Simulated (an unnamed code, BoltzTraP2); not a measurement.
# LiTlF2 (invented, CuAu-ordered zincblende type): band edges, effective masses and transport

How do electrons and holes move in LiTlF2 (invented, CuAu-ordered zincblende type)? Find the band edges, their curvature and the transport coefficients against doping.

Program: the unnamed code. Level of theory: DFT PBEsol, scalar-relativistic, plane waves, PAW. Results are calculated unless marked as measured.

Report form: the programs' logs are mostly left out.

## Step 1: Set-up

Symmetry: P-4m2, No. 115, tetragonal system. Conventional cell: a = 3.776 Å, b = 3.776 Å, c = 5.340 Å, α = 90.00°, β = 90.00°, γ = 90.00°. Li has 4 F at 2.31 Å nearest. Tl has 4 F at 2.31 Å nearest. Nearest to F lie 2 Tl at 2.31 Å and 2 Li at 2.31 Å. Farther neighbours and most contacts between anions are not listed.

As a file:

```cif
data_structure
_symmetry_space_group_name_H-M 'P 1'
_symmetry_Int_Tables_number 1
_cell_length_a 3.7761
_cell_length_b 3.7761
_cell_length_c 5.3403
_cell_angle_alpha 90.000
_cell_angle_beta 90.000
_cell_angle_gamma 90.000
_cell_volume 76.15
loop_
_atom_site_label
_atom_site_type_symbol
_atom_site_fract_x
_atom_site_fract_y
_atom_site_fract_z
_atom_site_occupancy
Li1 Li 0.00000 0.00000 0.00000 1
Tl2 Tl 0.50000 0.50000 0.50000 1
F3 F 0.00000 0.50000 0.25000 1
F4 F 0.50000 0.00000 0.75000 1
```

## Step 2: A first look on a coarse mesh

A cheap first run: it tells metal from semiconductor and sets the mesh and the occupations of what follows.

The input, input.yaml:

```yaml
crystal:
  lattice:
    - [3.77613, 0.0, 0.0]
    - [0.0, 3.77613, 0.0]
    - [0.0, 0.0, 5.34026]
  atoms:
    - { symbol: Li, position: [0.0, 0.0, 0.0] }
    - { symbol: Tl, position: [0.5, 0.5, 0.5] }
    - { symbol: F, position: [0.0, 0.5, 0.25] }
    - { symbol: F, position: [0.5, 0.0, 0.75] }
kpoints:
  mp_grid: { grid: [6, 6, 4] }
hamiltonian:
  xc: pbesol
scf:
  occupations: { method: gaussian, width: 0.1 }
output:
  forces: true
  stress: true
  eigenvalues: true
```

The run is started by

```console
dft run input.yaml --threads 2 --pin off --max-ram 5120MiB --backend cpu --events-out ev --progress --plain --runs-dir out
```

Wall time 3.1 s (2 threads of Intel Xeon Platinum 8375C at 2.90GHz (Ice Lake), shared host); peak memory 0.43 GiB.

A gap read on the k-mesh alone can miss the band edges.

This step gave:

```yaml
free_energy: -13101.4374 eV
pressure: 4.754 GPa
energy_per_atom: -3275.3594 eV
volume_per_atom: 19.04 Å³
vbm_k: -0.5, -0.5, 0
cbm_k: 0, 0, -0.5
gap_on_the_ground_state_mesh: 0.9523 eV
direct_gap_on_the_ground_state_mesh: 2.420 eV
```

Force by atom:

```
atom  x (eV/Å)  y (eV/Å)  z (eV/Å)  size
 Li1      0.00      0.00      0.00  0.00
 Tl2      0.00      0.00      0.00  0.00
  F3      0.00      0.00     -2.29  2.29
  F4      0.00      0.00      2.29  2.29
```

The cell starts compressed (4.8 GPa), and the mesh shows a gap of 0.95 eV.

## Step 3: Rough relaxation

The start is far from rest, so a rough relaxation on the coarse mesh comes first.

input.yaml: that of step 2 with these lines changed.

```diff
@@ -20 +20,6 @@
   eigenvalues: true
+relax:
+  adjacent_minimum: "off"
+  f_tol: 0.05
+  max_steps: 80
+  cell: { stress_tol: 0.5 }
```

The job ended after 23 s (2 threads; peak memory 0.45 GiB; 44 s of CPU time).

Relaxation path:

```
step  energy less that of the first step (eV)  largest force component (eV/Å)  pressure (GPa)  volume (Å³)
   1                                   0.0000                          2.2863            4.75        76.15
   2                                  -0.6902                          1.1926           -0.34        77.71
   3                                  -1.0647                          0.4386           -1.67        73.75
   4                                  -1.1777                          0.3064           -0.27        66.37
   5                                  -1.1892                          0.0059           -0.37        67.69
   6                                  -1.1926                          0.0246           -0.15        67.16
   7                                  -1.1977                          0.0361            0.19        66.36
   8                                  -1.2011                          0.0197            0.29        66.01
  9*                                  -1.1937                          0.0204            0.02        66.01
```

Relaxation steps marked * repeat the geometry before them on a plane-wave basis chosen anew for their cell, so energy and pressure can jump there.

The run keeps the 8 symmetry operations that it works with, so distortions that break them were not tested.

```csv
"conventional cell, symmetrised",before,after,change
a (Å),3.776,3.468,-8.2 %
b (Å),3.776,3.468,-8.2 %
c (Å),5.340,5.487,+2.8 %
volume (Å³/atom),19.04,16.50,-13.3 %
```

The atoms that moved most (Å, as changes of fractional coordinates times the final cell):

| atom | dx | dy | dz | length |
| --- | --- | --- | --- | --- |
| F4 | 0.000 | 0.000 | 0.502 | 0.502 |
| F3 | 0.000 | 0.000 | -0.502 | 0.502 |

Final coordinates:

```xyz
4
Lattice="3.4683 0.0000 0.0000 0.0000 3.4683 0.0000 0.0000 0.0000 5.4875" Properties=species:S:1:pos:R:3 pbc="T T T"
Li    0.0000    0.0000    0.0000
Tl    1.7342    1.7342    2.7437
F     0.0000    1.7342    0.8694
F     1.7342    0.0000    4.6181
```

This step gave:

```
free energy                         : -13102.6311 eV
pressure                            : 0.02036 GPa
energy per atom                     : -3275.6578 eV
volume per atom                     : 16.50 Å³
VBM k                               : -0.5, -0.5, -0.5
CBM k                               : 0, -0.5, 0
gap on the ground-state mesh        : 1.466 eV
direct gap on the ground-state mesh : 2.362 eV
```

The relaxation ends with a largest force component of 0.020 eV/Å and a pressure of 0.02 GPa.

## Step 4: Relaxing the structure

Band edges move by tens of meV for each per cent of volume, so cell and ions are relaxed before anything is read from the bands.

The input, input.yaml:

```yaml
crystal:
  lattice:
    - [3.468323879, 0.0, 0.0]
    - [0.0, 3.468323879, 0.0]
    - [0.0, 0.0, 5.4874775803]
  atoms:
    - { symbol: Li, position: [0.0, 0.0, 0.0] }
    - { symbol: Tl, position: [0.5, 0.5, 0.5] }
    - { symbol: F, position: [0.0, 0.5, 0.1584282117] }
    - { symbol: F, position: [0.5, 0.0, 0.8415717883] }
kpoints:
  mp_grid: { grid: [8, 8, 6] }
hamiltonian:
  xc: pbesol
scf:
  occupations: { method: gaussian, width: 0.02 }
output:
  forces: true
  stress: true
  eigenvalues: true
  write_density: true
  write_potential: true
  elf: true
  volumetric_format: npy
relax:
  adjacent_minimum: "off"
  f_tol: 0.005
  max_steps: 80
  cell: { stress_tol: 0.05 }
```

Run time: 33 s. Hardware: 2 threads; peak memory 0.49 GiB.

The steps of the relaxation:

```csv
step,energy less that of the first step (eV),largest force component (eV/Å),pressure (GPa),volume (Å³)
1,0.0000,0.0208,-0.01,66.01
2,-0.0011,0.0135,0.00,65.97
3,-0.0027,0.0002,-0.06,65.88
4,-0.0029,0.0051,0.01,65.83
5,-0.0029,0.0004,-0.01,65.84
6*,-0.0034,0.0007,-0.01,65.84
7,-0.0039,0.0002,0.01,65.75
8*,-0.0037,0.0002,0.00,65.75
9,-0.0039,0.0002,0.00,65.70
10*,-0.0038,0.0002,0.00,65.70
```

Relaxation steps marked * repeat the geometry before them on a plane-wave basis chosen anew for their cell, so energy and pressure can jump there.

Forces are held to the 8 operations that the run works with; a distortion that breaks them can't arise in this run.

```
conventional cell, symmetrised  before  after  change
                         a (Å)   3.468  3.411  -1.7 %
                         b (Å)   3.468  3.411  -1.7 %
                         c (Å)   5.487  5.647  +2.9 %
              volume (Å³/atom)   16.50  16.43  -0.5 %
```

The atoms that moved most (Å, as changes of fractional coordinates times the final cell):

| atom | dx | dy | dz | length |
| --- | --- | --- | --- | --- |
| F4 | 0.000 | 0.000 | -0.027 | 0.027 |
| F3 | 0.000 | 0.000 | 0.027 | 0.027 |

The relaxed structure:

```cif
data_structure
_symmetry_space_group_name_H-M 'P 1'
_symmetry_Int_Tables_number 1
_cell_length_a 3.4110
_cell_length_b 3.4110
_cell_length_c 5.6471
_cell_angle_alpha 90.000
_cell_angle_beta 90.000
_cell_angle_gamma 90.000
_cell_volume 65.70
loop_
_atom_site_label
_atom_site_type_symbol
_atom_site_fract_x
_atom_site_fract_y
_atom_site_fract_z
_atom_site_occupancy
Li1 Li 0.00000 0.00000 0.00000 1
Tl2 Tl 0.50000 0.50000 0.50000 1
F3 F 0.00000 0.50000 0.16320 1
F4 F 0.50000 0.00000 0.83680 1
```

Numbers from this step:

```yaml
free_energy: -13102.6362 eV
pressure: -5.37e-4 GPa
energy_per_atom: -3275.6591 eV
volume_per_atom: 16.43 Å³
gap_on_the_ground_state_mesh: 1.295 eV
direct_gap_on_the_ground_state_mesh: 2.265 eV
```

ELF in the ac plane at fractional y = 0.500, with atoms of Tl and F within 0.2 Å of it. It is the smooth field of the valence electrons, not physical close to the nuclei.

Values, 23 rows by 14 columns, each cell a mean:
```
0.39 0.33 0.22 0.09 0.02 0.01 0.01 0.00 0.01 0.01 0.03 0.11 0.24 0.35
0.14 0.11 0.06 0.02 0.01 0.01 0.01 0.01 0.01 0.01 0.01 0.03 0.07 0.11
0.03 0.02 0.01 0.01 0.01 0.01 0.01 0.01 0.01 0.01 0.01 0.01 0.02 0.02
0.01 0.01 0.01 0.01 0.02 0.02 0.02 0.02 0.02 0.02 0.01 0.01 0.01 0.01
0.01 0.02 0.03 0.04 0.05 0.07 0.07 0.08 0.07 0.06 0.05 0.04 0.02 0.01
0.02 0.04 0.08 0.13 0.17 0.19 0.20 0.20 0.20 0.18 0.16 0.12 0.07 0.03
0.05 0.09 0.18 0.28 0.31 0.33 0.34 0.34 0.34 0.33 0.31 0.26 0.16 0.07
0.08 0.15 0.29 0.37 0.41 0.43 0.44 0.44 0.44 0.43 0.40 0.36 0.26 0.13
0.10 0.20 0.34 0.41 0.45 0.41 0.33 0.28 0.34 0.43 0.45 0.40 0.32 0.17
0.12 0.22 0.35 0.43 0.42 0.26 0.11 0.08 0.13 0.29 0.44 0.42 0.33 0.19
0.12 0.22 0.34 0.42 0.35 0.13 0.02 0.09 0.03 0.17 0.39 0.41 0.33 0.19
0.10 0.19 0.31 0.40 0.33 0.12 0.02 0.12 0.02 0.15 0.37 0.39 0.29 0.17
0.08 0.14 0.24 0.36 0.37 0.22 0.08 0.05 0.10 0.25 0.39 0.33 0.22 0.12
0.09 0.10 0.15 0.27 0.37 0.36 0.28 0.24 0.29 0.37 0.36 0.24 0.14 0.10
0.24 0.18 0.12 0.15 0.28 0.38 0.42 0.42 0.41 0.37 0.24 0.13 0.13 0.19
0.63 0.53 0.33 0.14 0.14 0.24 0.34 0.36 0.32 0.22 0.13 0.18 0.37 0.56
0.79 0.78 0.66 0.36 0.13 0.12 0.18 0.22 0.17 0.11 0.16 0.44 0.70 0.78
0.70 0.77 0.79 0.61 0.26 0.09 0.08 0.09 0.07 0.10 0.34 0.68 0.79 0.75
0.49 0.67 0.80 0.73 0.41 0.13 0.04 0.03 0.05 0.16 0.50 0.77 0.79 0.63
0.55 0.70 0.80 0.73 0.47 0.17 0.03 0.02 0.05 0.21 0.55 0.77 0.79 0.67
0.76 0.79 0.79 0.67 0.40 0.14 0.03 0.01 0.04 0.18 0.48 0.71 0.80 0.79
0.79 0.77 0.71 0.53 0.26 0.08 0.02 0.01 0.02 0.10 0.33 0.59 0.72 0.78
0.68 0.63 0.52 0.31 0.11 0.03 0.01 0.01 0.01 0.03 0.15 0.37 0.55 0.65
```
Columns run along a (3.4 Å), rows up along c (5.6 Å). Atoms in or near the plane, at fractional coordinates: Tl at (0.50, 0.50), F at (0.00, 0.16).

Valence density in the ac plane at fractional y = 0.500, with atoms of Tl and F within 0.2 Å of it. It is the smooth field of the valence electrons, not physical close to the nuclei.

Values in e/Å³, 23 rows by 14 columns, each cell a mean:
```
 0  0  0  0  0  0  0  0  0  0  0  0  0  0
 0  0  0  0  0  0  0  0  0  0  0  0  0  0
 0  0  0  0  0  0  0  0  0  0  0  0  0  0
 0  0  0  0  0  0  0  0  0  0  0  0  0  0
 0  0  0  0  0  0  0  0  0  0  0  0  0  0
 0  0  0  0  0  0  0  0  0  0  0  0  0  0
 0  0  0  0  0  0  0  0  0  0  0  0  0  0
 0  0  0  0  0  1  1  1  1  1  0  0  0  0
 0  0  0  0  1  2  2  3  2  2  1  0  0  0
 0  0  0  1  2  3  5  5  4  3  1  1  0  0
 0  0  0  1  2  4  7  8  6  4  2  1  0  0
 0  0  0  1  2  4  7  8  6  4  2  1  0  0
 0  0  0  1  2  3  5  6  5  3  1  1  0  0
 0  0  0  0  1  2  3  3  3  2  1  0  0  0
 0  0  0  0  1  1  1  1  1  1  0  0  0  0
 1  1  0  0  0  0  0  0  0  0  0  0  0  1
 3  2  1  0  0  0  0  0  0  0  0  0  1  2
 8  5  2  1  0  0  0  0  0  0  0  1  3  6
12  9  4  1  0  0  0  0  0  0  0  1  4 10
11  8  3  1  0  0  0  0  0  0  0  1  4  9
 6  4  2  1  0  0  0  0  0  0  0  1  2  4
 2  1  1  0  0  0  0  0  0  0  0  0  1  1
 0  0  0  0  0  0  0  0  0  0  0  0  0  0
```
Columns run along a (3.4 Å), rows up along c (5.6 Å). Atoms in or near the plane, at fractional coordinates: Tl at (0.50, 0.50), F at (0.00, 0.16).

Electrostatic potential energy in the ac plane at fractional y = 0.500, with atoms of Tl and F within 0.2 Å of it. With pseudopotentials it is smooth inside the atoms' cores, unlike the true potential.

Ten even steps from '0' (-41 eV) to '9' (11 eV), each cell a mean:
```
99999999999999
99999999999999
99999999999999
99999999999999
99999999999999
99999988899999
99998877788999
99887644567899
99875200125789
98862000003788
98851000002688
88851001002688
98862000003689
99874100025789
99987533357899
99998877788999
45899988899975
02599999999841
00389999999720
00389999999730
13699999999952
67999999999987
99999999999999
```
Columns run along a (3.4 Å; values clipped at the 3rd and 97th percentile), rows up along c (5.6 Å). Atoms in or near the plane, at fractional coordinates: Tl at (0.50, 0.50), F at (0.00, 0.16).

## Step 5: Tighter thresholds

The runs that follow take small differences, which need a base closer to rest than an ordinary relaxation gives.

The input, input.yaml:

```yaml
crystal:
  lattice:
    - [3.4109569079, 0.0, 0.0]
    - [0.0, 3.4109569079, 0.0]
    - [0.0, 0.0, 5.6470533782]
  atoms:
    - { symbol: Li, position: [0.0, 0.0, 0.0] }
    - { symbol: Tl, position: [0.5, 0.5, 0.5] }
    - { symbol: F, position: [0.0, 0.5, 0.1632007895] }
    - { symbol: F, position: [0.5, 0.0, 0.8367992105] }
kpoints:
  mp_grid: { grid: [8, 8, 6] }
hamiltonian:
  xc: pbesol
scf:
  occupations: { method: fixed }
output:
  forces: true
  stress: true
  eigenvalues: true
relax:
  adjacent_minimum: "off"
  f_tol: 0.001
  max_steps: 60
  cell: { stress_tol: 0.01 }
```

Elapsed: 16 s, on 2 threads; peak memory 0.47 GiB; 32 s of CPU time.

Little changed from the start: no atom moved by 0.005 Å and no cell edge by 0.1 %.

Numbers from this step:

```yaml
free_energy: -13102.6363 eV
pressure: 0.001049 GPa
volume_per_atom: 16.42 Å³
gap_on_the_ground_state_mesh: 1.289 eV
direct_gap_on_the_ground_state_mesh: 2.261 eV
```

## Step 6: Bands over the whole zone

Transport needs the bands over the whole zone. They are solved at fixed density on 18×18×10 points, with empty bands.

The input, input.yaml:

```yaml
crystal:
  lattice:
    - [3.4089695521, 0.0, 0.0]
    - [0.0, 3.4089695521, 0.0]
    - [0.0, 0.0, 5.6522116213]
  atoms:
    - { symbol: Li, position: [0.0, 0.0, 0.0] }
    - { symbol: Tl, position: [0.5, 0.5, 0.5] }
    - { symbol: F, position: [0.0, 0.5, 0.1633309012] }
    - { symbol: F, position: [0.5, 0.0, 0.8366690988] }
kpoints:
  mp_grid: { grid: [8, 8, 6] }
  band_path:
    path:
      - [[0.0, 0.0, 0.0], [0.0, 0.5, 0.0], [0.5, 0.5, 0.0], [0.0, 0.0, 0.0], [0.0, 0.0, 0.5], [0.0, 0.5, 0.5], [0.5, 0.5, 0.5], [0.0, 0.0, 0.5]]
      - [[0.0, 0.5, 0.0], [0.0, 0.5, 0.5]]
      - [[0.5, 0.5, 0.0], [0.5, 0.5, 0.5]]
    npoints: 8
hamiltonian:
  xc: pbesol
scf:
  occupations: { method: gaussian, width: 0.01 }
  n_extra_bands: 10
output:
  eigenvalues: true
  boltztrap: { nscf_kmesh: [18, 18, 10] }
checkpoint:
  read: start.run
  write: ck
  compress: false
  write_wavefunctions: false
  write_every: 100000
```

It took 19 s on 2 threads; peak memory 0.55 GiB; 37 s of CPU time.

The electronic bands at the labelled points (eV, zero at the Fermi level of the run; v1 is the highest filled band, c1 the lowest empty one):

```csv
point,v4,v3,v2,v1,c1,c2,c3
Γ,-3.96,-3.21,-3.21,-3.04,3.43,6.99,7.89
halfway,-3.96,-3.70,-3.25,-2.29,3.14,4.64,7.71
X,-4.11,-3.81,-3.31,-1.62,0.64,5.66,8.15
halfway,-4.16,-3.87,-3.57,-1.45,1.16,4.96,6.84
M,-4.02,-4.02,-3.79,-0.89,1.96,1.96,6.63
halfway,-4.07,-3.75,-3.40,-2.00,3.73,3.98,5.92
Γ,-3.96,-3.21,-3.21,-3.04,3.43,6.99,7.89
halfway,-4.02,-3.26,-3.26,-2.59,2.82,7.40,7.86
Z,-3.96,-3.33,-3.33,-2.15,2.23,7.71,7.83
halfway,-3.89,-3.69,-3.31,-2.17,3.17,3.70,8.64
R,-3.74,-3.64,-3.30,-2.16,0.72,5.09,7.91
halfway,-4.10,-3.68,-3.56,-1.51,1.41,5.04,6.49
A,-4.14,-4.14,-4.04,-0.64,2.42,2.42,6.51
halfway,-3.96,-3.88,-3.33,-1.96,3.77,4.08,5.13
Z,-3.96,-3.33,-3.33,-2.15,2.23,7.71,7.83
jump to X,-4.11,-3.81,-3.31,-1.62,0.64,5.66,8.15
halfway,-3.81,-3.81,-3.31,-1.85,0.68,5.33,8.02
R,-3.74,-3.64,-3.30,-2.16,0.72,5.09,7.91
jump to M,-4.02,-4.02,-3.79,-0.89,1.96,1.96,6.63
halfway,-4.08,-4.08,-4.05,-0.76,2.18,2.18,6.57
A,-4.14,-4.14,-4.04,-0.64,2.42,2.42,6.51
```

On this path the gap is indirect, 1.29 eV, with the valence top at A and the conduction bottom at X. The least direct gap is 2.26 eV.

## Step 7: Effective masses

Central differences along 13 directions give the curvature at each extremum. Two step lengths are used, which the caption names.

input.yaml, the sections that differ from step 6:

```yaml
kpoints:
  mp_grid: { grid: [8, 8, 6] }
output:
  eigenvalues: true
  eigenstates:
    kpoints:
      - [0.0, -0.5, 0.0]
      - [0.004340435, -0.5, 0.0]
      - [0.0, -0.495659565, 0.0]
      - [0.0, -0.5, 0.007196619]
      - [0.003069151, -0.496930849, 0.0]
      - [0.003069151, -0.503069151, 0.0]
      - [0.003069151, -0.5, 0.005088778]
      - [0.003069151, -0.5, -0.005088778]
      [... 98 more points cut here ...]
# crystal, hamiltonian, scf, checkpoint: as in step 6
```

The job ended after 7.7 s (2 threads; peak memory 0.45 GiB; 15 s of CPU time).

This step gave:

```
gap                             : 1.289 eV
least direct gap at the extrema : 2.261 eV
```

Principal masses from central differences at 0.008 and 0.03 1/Å; none where several bands meet, where no mass tensor could be fitted or where the gap at the point is too small for a parabola. Band extrema:

```csv
band,point,k1,k2,k3,valleys in the zone,degeneracy,E - E_VBM (eV),direct gap there (eV),m1 (m_e),m2 (m_e),m3 (m_e),DOS mass of one valley (m_e),conductivity mass (m_e),non-parabolicity (1/eV)
conduction,X,0,-0.5,0,2,1,1.289,2.261,0.224,1.51,6.78,1.32,0.569,-
valence,A,-0.5,-0.5,-0.5,1,1,0,3.069,0.472,0.472,2.18,0.786,0.639,-
```

Cartesian directions of the cell. Directional masses, by row:

```csv
band,point,branch from the edge,offset from the edge (eV),m along 100 (m_e),m along 010 (m_e),m along 001 (m_e),m along 110 (m_e),m along 101 (m_e),m along 011 (m_e),m along 111 (m_e)
conduction,X,1,0,1.52,0.225,6.87,0.39,2.47,0.434,0.569
valence,A,1,0,0.473,0.473,2.19,0.473,0.78,0.78,0.635
```

The band alignment (eV, zero at the valence-band maximum):

```csv
,energy (eV)
conduction X,1.29
valence A,0.00
```

The refined gap is 1.289 eV, within a few meV of the value on the ground-state mesh. Spin–orbit coupling is left out, and with these heavy atoms it can move the edges and change the masses.

(Part 1 of 3 ends here.)

[Launcher and loader lines and one remark on files are left out of these logs.]

[Logs are printed without paths, hosts, clocks, repeated set-up lines and the standing remarks that a program may print on its own settings, such as how far it seeks lower states.]

[Hosts, paths, dates, database ids (printed as entryN), source tags and the programs' standing remarks are cut or masked in the printed files.]
